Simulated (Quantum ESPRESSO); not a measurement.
# 1T-HfSSe, 1 layer: a series in the field along the normal, part 2 of 4

What law, if any, do the results for 1T-HfSSe, 1 layer follow against the field along the normal?

Quantum ESPRESSO 7.5; plane-wave DFT, PBE, PseudoDojo fully relativistic norm-conserving pseudopotentials.

So far. Step 2 (Relaxing cell and ions of the reference):  The last row is no step: it is a fresh SCF in the final cell with a new plane-wave basis, -1 meV from the row before.

## (3) Ground state, 0 V/Å

The self-consistent run of this member.

Level of this step: plane-wave DFT, PBE, PseudoDojo fully relativistic norm-conserving pseudopotentials (Quantum ESPRESSO 7.5).

File m0.scf.in:

```
&control
  prefix = 'm0.scf'
  outdir = './out'
  pseudo_dir = './pseudo'
  calculation = 'scf'
  tprnfor = .true.
  tefield = .true.
  dipfield = .true.
/
&system
  ibrav = 0
  nat = 3
  ntyp = 3
  ecutwfc = 78
  ecutrho = 312
  occupations = 'smearing'
  smearing = 'fd'
  degauss = 0.002
  edir = 3
  emaxpos = 0.97
  eopreg = 0.04
  eamp = 0.0
  noncolin = .true.
  lspinorb = .true.
  nbnd = 40
/
&electrons
  conv_thr = 1e-09
  mixing_beta = 0.4
  electron_maxstep = 120
  mixing_mode = 'plain'
/
ATOMIC_SPECIES
  Se  78.9710  Se.dojo-fr-pbe-0.4-standard.upf
  Hf  178.4900  Hf.dojo-fr-pbe-0.4-standard.upf
  S   32.0600  S.dojo-fr-pbe-0.4-standard.upf
CELL_PARAMETERS angstrom
  3.67791337200000 0.00000000000000 0.00000000000000
  -1.83895668600000 3.18516641300000 0.00000000000000
  0.00000000000000 0.00000000000000 20.36212157500000
ATOMIC_POSITIONS crystal
  Se  0.666666666700 0.333333333300 0.425662042700
  Hf  0.000000000000 0.000000000000 0.505825737200
  S   0.333333333300 0.666666666700 0.574471910900
K_POINTS automatic
  6 6 1 0 0 0
```

Started as:

```sh
> OMP_NUM_THREADS=1 mpirun -n 4 pw.x -nk 2 -in m0.scf.in > m0.scf.out
```

The program printed:

```text
[banner, memory and clock lines left out]
Program PWSCF v.7.5 starts
[citation notice left out]

[...]
bravais-lattice index     =            0
     lattice parameter (alat)  =       6.9502  a.u.
     unit-cell volume          =    1609.7308 (a.u.)^3
     number of atoms/cell      =            3
     number of atomic types    =            3
     number of electrons       =        34.00
     number of Kohn-Sham states=           40
     kinetic-energy cutoff     =      78.0000  Ry
     charge density cutoff     =     312.0000  Ry
     scf convergence threshold =      1.0E-09
     mixing beta               =       0.4000
     number of iterations used =            8  plain     mixing
     Exchange-correlation= PBE
                           (   1   4   3   4   0   0   0)
     Non magnetic calculation with spin-orbit

[...]
PseudoPot. # 1 for Se read from file:
     ./pseudo/Se.dojo-fr-pbe-0.4-standard.upf
     Pseudo is Norm-conserving + core correction, Zval = 16.0
     Generated using ONCVPSP code by D. R. Hamann
     Using radial grid of 1214 points, 10 beta functions with:
                l(1) =   0
                l(2) =   0
                l(3) =   1
                l(4) =   1
                l(5) =   1
                l(6) =   1
                l(7) =   2
                l(8) =   2
                l(9) =   2
               l(10) =   2

     PseudoPot. # 2 for Hf read from file:
     ./pseudo/Hf.dojo-fr-pbe-0.4-standard.upf
     Pseudo is Norm-conserving + core correction, Zval = 12.0
     Generated using ONCVPSP code by D. R. Hamann
     Using radial grid of 1716 points, 14 beta functions with:
                l(1) =   0
                l(2) =   0
                l(3) =   1
                l(4) =   1
                l(5) =   1
                l(6) =   1
                l(7) =   2
                l(8) =   2
                l(9) =   2
               l(10) =   2
               l(11) =   3
               l(12) =   3
               l(13) =   3
               l(14) =   3

     PseudoPot. # 3 for S  read from file:
     ./pseudo/S.dojo-fr-pbe-0.4-standard.upf
     Pseudo is Norm-conserving + core correction, Zval =  6.0
     Generated using ONCVPSP code by D. R. Hamann
     Using radial grid of 1146 points, 10 beta functions with:
                l(1) =   0
                l(2) =   0
                l(3) =   1
                l(4) =   1
                l(5) =   1
                l(6) =   1
                l(7) =   2
                l(8) =   2
                l(9) =   2
               l(10) =   2

     atomic species   valence    mass     pseudopotential
     Se               16.00    78.97100     Se( 1.00)
     Hf               12.00   178.49000     Hf( 1.00)
     S                 6.00    32.06000     S ( 1.00)

     No symmetry found

[...]
number of k points=    20  Fermi-Dirac smearing, width (Ry)=  0.0020
[...]
Dense  grid:   149983 G-vectors     FFT dimensions: (  40,  40, 225)

     Initial potential from superposition of free atoms

     starting charge      33.9980, renormalised to      34.0000

     negative rho (up, down):  1.281E-05 0.000E+00

     Adding external electric field

     Computed dipole along edir(3) :
        Dipole                0.0018 Ry au,          0.0047 Debye
        Dipole field          0.0000 Ry au,

        Potential amp.       -0.0011 Ry
        Total length         36.9397 bohr

     Starting wfcs are   46 randomized atomic wfcs

     per-process dynamical memory:   217.6 Mb

     Self-consistent Calculation

     iteration #  1     ecut=    78.00 Ry     beta= 0.40
     Davidson diagonalization with overlap
     ethr =  1.00E-02,  avg # of iterations =  2.0

     Threshold (ethr) on eigenvalues was too large:
     Diagonalizing with lowered threshold

     Davidson diagonalization with overlap
     ethr =  5.86E-04,  avg # of iterations =  2.0

     negative rho (up, down):  3.765E-06 0.000E+00

     Adding external electric field

     Computed dipole along edir(3) :
        Dipole                0.0408 Ry au,          0.1038 Debye
        Dipole field          0.0003 Ry au,

        Potential amp.       -0.0235 Ry
        Total length         36.9397 bohr

     total energy              =    -377.85302754 Ry
     estimated scf accuracy    <       0.18669281 Ry

     iteration #  2     ecut=    78.00 Ry     beta= 0.40
[...]
negative rho (up, down):  1.630E-06 0.000E+00

[...]
Dipole               -0.0591 Ry au,         -0.1502 Debye
[...]
total energy              =    -377.88114332 Ry
     estimated scf accuracy    <       0.04852775 Ry

     iteration #  3     ecut=    78.00 Ry     beta= 0.40
[...]
negative rho (up, down):  8.149E-07 0.000E+00

[...]
Dipole                0.0854 Ry au,          0.2171 Debye
[...]
total energy              =    -377.88837991 Ry
     estimated scf accuracy    <       0.01415246 Ry

     iteration #  4     ecut=    78.00 Ry     beta= 0.40
[...]
negative rho (up, down):  4.412E-07 0.000E+00

[...]
Dipole               -0.0048 Ry au,         -0.0121 Debye
[...]
total energy              =    -377.89020536 Ry
     estimated scf accuracy    <       0.01327822 Ry

     iteration #  5     ecut=    78.00 Ry     beta= 0.40
[...]
negative rho (up, down):  1.140E-08 0.000E+00

[...]
Dipole               -0.0098 Ry au,         -0.0249 Debye
[...]
total energy              =    -377.89174145 Ry
     estimated scf accuracy    <       0.00097807 Ry

     iteration #  6     ecut=    78.00 Ry     beta= 0.40
[...]
Dipole                0.0061 Ry au,          0.0156 Debye
[...]
total energy              =    -377.89180574 Ry
     estimated scf accuracy    <       0.00062286 Ry

[...]
iteration # 10     ecut=    78.00 Ry     beta= 0.40
[...]
Dipole                0.0041 Ry au,          0.0105 Debye
[...]
total energy              =    -377.89191811 Ry
     estimated scf accuracy    <       0.00000003 Ry

     iteration # 11     ecut=    78.00 Ry     beta= 0.40
[...]
Dipole                0.0041 Ry au,          0.0105 Debye
[...]
total energy              =    -377.89191812 Ry
     estimated scf accuracy    <       0.00000002 Ry

     iteration # 12     ecut=    78.00 Ry     beta= 0.40
[...]
Dipole                0.0041 Ry au,          0.0104 Debye
[...]
total energy              =    -377.89191812 Ry
     estimated scf accuracy    <          2.2E-09 Ry

     iteration # 13     ecut=    78.00 Ry     beta= 0.40
[...]
Dipole                0.0041 Ry au,          0.0104 Debye
[...]
End of self-consistent calculation

          k = 0.0000 0.0000 0.0000 ( 18697 PWs)   bands (ev):

   -63.7519 -63.7519 -48.6788 -48.6788 -48.6720 -48.6720 -47.7867 -47.7867
   -47.7825 -47.7825 -47.7758 -47.7758 -38.0358 -38.0358 -30.3268 -30.3268
   -30.2461 -30.2461 -14.7647 -14.7647 -13.5308 -13.5308  -5.9642  -5.9642
    -4.3547  -4.3547  -4.3522  -4.3522  -2.7865  -2.7865  -1.6073  -1.6073
    -1.3453  -1.3453   0.0986   0.0986   0.1434   0.1434   0.7800   0.7800

          k = 0.0000 0.1925 0.0000 ( 18713 PWs)   bands (ev):

   -63.7506 -63.7506 -48.6787 -48.6787 -48.6720 -48.6719 -47.7866 -47.7865
   -47.7825 -47.7825 -47.7758 -47.7757 -38.0433 -38.0429 -30.3350 -30.3316
   -30.2779 -30.2771 -14.4843 -14.4725 -13.5221 -13.5170  -5.6456  -5.6435
    -4.9328  -4.8812  -4.2487  -4.2382  -3.2312  -3.1549  -2.4461  -2.2921
    -2.0820  -2.0343  -0.0378  -0.0150   0.8937   0.8940   1.3044   1.3414

[...]
the Fermi energy is    -1.0482 ev

!    total energy              =    -377.89191812 Ry
     estimated scf accuracy    <          4.2E-10 Ry
     smearing contrib. (-TS)   =      -0.00000005 Ry
     internal energy E=F+TS    =    -377.89191807 Ry

     The total energy is F=E-TS. E is the sum of the following terms:
     one-electron contribution =   -1544.47320735 Ry
     hartree contribution      =     767.95139507 Ry
     xc contribution           =     -83.38407072 Ry
     ewald contribution        =     482.01396480 Ry
     electric field correction =       0.00000013 Ry

     convergence has been achieved in  13 iterations

     Forces acting on atoms (cartesian axes, Ry/au):

     atom    1 type  1   force =    -0.00000006    0.00000014   -0.00297673
     atom    2 type  2   force =     0.00000010   -0.00000005   -0.00020368
     atom    3 type  3   force =    -0.00000004   -0.00000009    0.00318040

     Total force =     0.004361     Total SCF correction =     0.000094

[...]
```

Elapsed: 3.8 min, on 4 MPI ranks of Arm Neoverse V1, shared host; peak memory 1.4 GiB; 15 min of CPU time.

This step gave:

* free energy: -5141.4815 eV
* Fermi energy: -1.048 eV
* dipole along the normal: 0.002165 e·Å
* valence top, on the run's zero: -1.345 eV
* conduction bottom, on the run's zero: -0.7211 eV
* gap by band count: 0.6242 eV

## (4) Potential by pp.x, 0 V/Å

plot_num = 11 writes the bare and Hartree potential, from which vacuum levels or, in a crystal, the mean potential are read.

File m0.pot.in:

```
&inputpp
  prefix = 'm0.scf'
  outdir = './out'
  filplot = 'm0.pot.dat'
  plot_num = 11
/
```

Started as:

```sh
> OMP_NUM_THREADS=1 mpirun -n 4 pp.x -in m0.pot.in > m0.pot.out
```

The program printed:

```text
[banner, memory and clock lines left out]
Program POST-PROC v.7.5 starts

          URL

     ./out/m0.scf.save/

     IMPORTANT: XC functional enforced from input :
     Exchange-correlation= PBE
                           (   1   4   3   4   0   0   0)
     Any further DFT definition will be discarded
     Please, verify this is what you really want

     Adding external electric field

     Computed dipole along edir(3) :
        Dipole                0.0041 Ry au,          0.0104 Debye
        Dipole field          0.0000 Ry au,

        Potential amp.       -0.0024 Ry
        Total length         36.9397 bohr

     Calling punch_plot, plot_num =  11

     Adding external electric field

     Computed dipole along edir(3) :
        Dipole                0.0041 Ry au,          0.0104 Debye
        Dipole field          0.0000 Ry au,

        Potential amp.       -0.0024 Ry
        Total length         36.9397 bohr

     Writing data to file  m0.pot.dat
     Message from routine chdens:
     namelist plot not found or invalid, exiting
```

The job ended after 1 s (4 MPI ranks; peak memory 0.09 GiB).

This step gave:

- slope of the potential above: 1.17e-5 eV/Å
- upper vacuum line continued to the top atoms, over the valence top: 5.581 eV
- slope of the potential below: -1.36e-5 eV/Å
- lower vacuum line continued to the bottom atoms, over the valence top: 5.614 eV
- vacuum level at the upper face over the valence top of the mesh: 5.581 eV
- vacuum level at the lower face over the valence top of the mesh: 5.615 eV

Electrostatic potential energy of an electron, with the sawtooth; zero at the highest filled level of the SCF mesh. The potential energy, planar mean by z:

z (Å), potential energy, planar mean (eV) and a bar from the least value:
```
      0.0        5.6 ##############################
      0.5        5.6 ##############################
      1.0        5.6 ##############################
      1.5        5.6 ##############################
      2.0        5.6 ##############################
      2.5        5.6 ##############################
      3.0        5.6 ##############################
      3.5        5.6 ##############################
      4.0        5.6 ##############################
      4.5        5.6 ##############################
      5.0        5.6 ##############################
      5.5        5.6 ##############################
      6.0        5.6 ##############################
      6.5        5.6 ##############################
      7.0        5.3 ##############################
      7.5        4.3 ############################
      8.0       -0.2 ######################
      8.5       -8.3 ###########
      9.0       -7.7 ############
      9.5       -5.3 ###############
     10.0      -14.4 ###
     10.5      -16.5 
     11.0       -7.7 ############
     11.5       -9.6 #########
     12.0       -6.0 ##############
     12.5        2.4 ##########################
     13.0        4.9 #############################
     13.5        5.4 ##############################
     14.0        5.6 ##############################
     14.5        5.6 ##############################
     15.0        5.6 ##############################
     15.5        5.6 ##############################
     16.0        5.6 ##############################
     16.5        5.6 ##############################
     17.0        5.6 ##############################
     17.5        5.6 ##############################
     18.0        5.6 ##############################
     18.5        5.6 ##############################
     19.0        5.6 ##############################
     19.5        5.6 ##############################
     20.0        5.6 ##############################
```

(Continued in part 3 of 4.)

[Logs are printed without paths, hosts, clocks, repeated set-up lines and the standing remarks that a program may print on its own settings, such as how far it seeks lower states.]

[Hosts, paths, dates, database ids (printed as entryN), source tags and the programs' standing remarks are cut or masked in the printed files.]

[Maps of the electrostatic potential energy from the unnamed code leave out the sawtooth potential of an applied field or a dipole correction, so their vacuum need not be flat; planar profiles and work functions include it.]
